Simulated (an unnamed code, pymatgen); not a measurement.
# Powder pattern of LiScMnGe2

Space group I-4m2 (no. 119), a = 3.8135 Å, c = 10.8306 Å.

```
site  atom    x    y       z
  4e    Ge    0    0  0.3883
  2d    Mn  1/2    0     1/4
  2a    Sc    0    0       0
  2c    Li    0  1/2     1/4
```

The structure is made up (other elements in a known structure type) and was relaxed with DFT (PBEsol) in that symmetry; it need not be stable.

Predict the lines for Cu Kα (mean) X-rays, λ = 1.54184 Å, 5° to 85° (lines of intensity 1 or more), with no thermal factor.

| 2θ (°) | d (Å) | I | hkl |
| --- | --- | --- | --- |
| 24.751 | 3.5970 | 99.7 | 101 |
| 33.084 | 2.7076 | 2.0 | 004 |
| 33.224 | 2.6966 | 56.0 | 110 |
| 34.201 | 2.6217 | 100.0 | 103 |
| 37.250 | 2.4138 | 77.4 | 112 |
| 47.592 | 1.9107 | 56.7 | 114 |
| 47.696 | 1.9068 | 71.6 | 200 |
| 48.322 | 1.8835 | 77.4 | 105 |
| 50.565 | 1.8051 | 3.7 | 006 |
| 54.465 | 1.6847 | 22.7 | 211 |
| 59.274 | 1.5590 | 2.0 | 204 |
| 59.991 | 1.5420 | 36.1 | 213 |
| 65.055 | 1.4337 | 2.1 | 107 |
| 69.422 | 1.3538 | 8.3 | 008 |
| 69.749 | 1.3483 | 21.6 | 220 |
| 70.245 | 1.3400 | 48.1 | 215 |
| 72.045 | 1.3109 | 5.0 | 206 |
| 75.270 | 1.2625 | 4.3 | 301 |
| 79.163 | 1.2099 | 5.1 | 118 |
| 79.475 | 1.2059 | 8.8 | 310 |
| 80.026 | 1.1990 | 7.5 | 303 |
| 81.829 | 1.1771 | 13.2 | 312 |
| 84.406 | 1.1476 | 5.9 | 109 |
| 84.560 | 1.1459 | 1.9 | 217 |

The strongest lines are 103 at 34.20°, 101 at 24.75° and 105 at 48.32°. Calculated with pymatgen: kinematic powder X-ray diffraction, neutral independent atoms without anomalous dispersion, Lorentz-polarisation factor of an unpolarised beam without monochromator.

Intensity goes as |F|² × multiplicity × Lorentz-polarisation factor, with F = Σ f exp(−B s²) × Σ exp 2πi(hx + ky + lz) over the elements, s = sin θ/λ (f in electrons):

| hkl | s (Å⁻¹) | Ge: f·T × phase sum | Mn: f·T × phase sum | Sc: f·T × phase sum | Li: f·T × phase sum | abs F | m | LP | I |
| --- | --- | --- | --- | --- | --- | --- | --- | --- | --- |
| 103 | 0.191 | 25.93 × (2.04) | 19.35 × (0.00+2.00i) | 15.41 × (2.00) | 1.76 × (0.00-2.00i) | 90.7 | 8 | 20.4 | 100.0 |
| 204 | 0.321 | 21.43 × (-3.78) | 15.16 × (2.00) | 11.95 × (2.00) | 1.48 × (2.00) | 23.8 | 8 | 5.9 | 2.0 |
| 211 | 0.297 | 22.19 × (-3.05) | 15.86 × (0.00+2.00i) | 12.50 × (2.00) | 1.53 × (0.00-2.00i) | 51.5 | 16 | 7.2 | 22.7 |

For 103, |F| is 51 % of what all atoms in phase would give; for 204 it is 17 %.

Run times and hardware (LiScMnGe2), all on 4 threads of Arm Neoverse V1, shared host:

| program | run | level | atoms | k-mesh | cutoff | wall time |
| --- | --- | --- | --- | --- | --- | --- |
| pymatgen | X-ray powder pattern | – | – | – | – | 1.4 s |
| unnamed code | cell relaxation | PBEsol, spin-polarised | 5 | 9×9×9 | 420 eV | 2.1 min |

[Logs are printed without paths, hosts, clocks, repeated set-up lines and the standing remarks that a program may print on its own settings, such as how far it seeks lower states.]

[A formula made up here can match a known compound.]
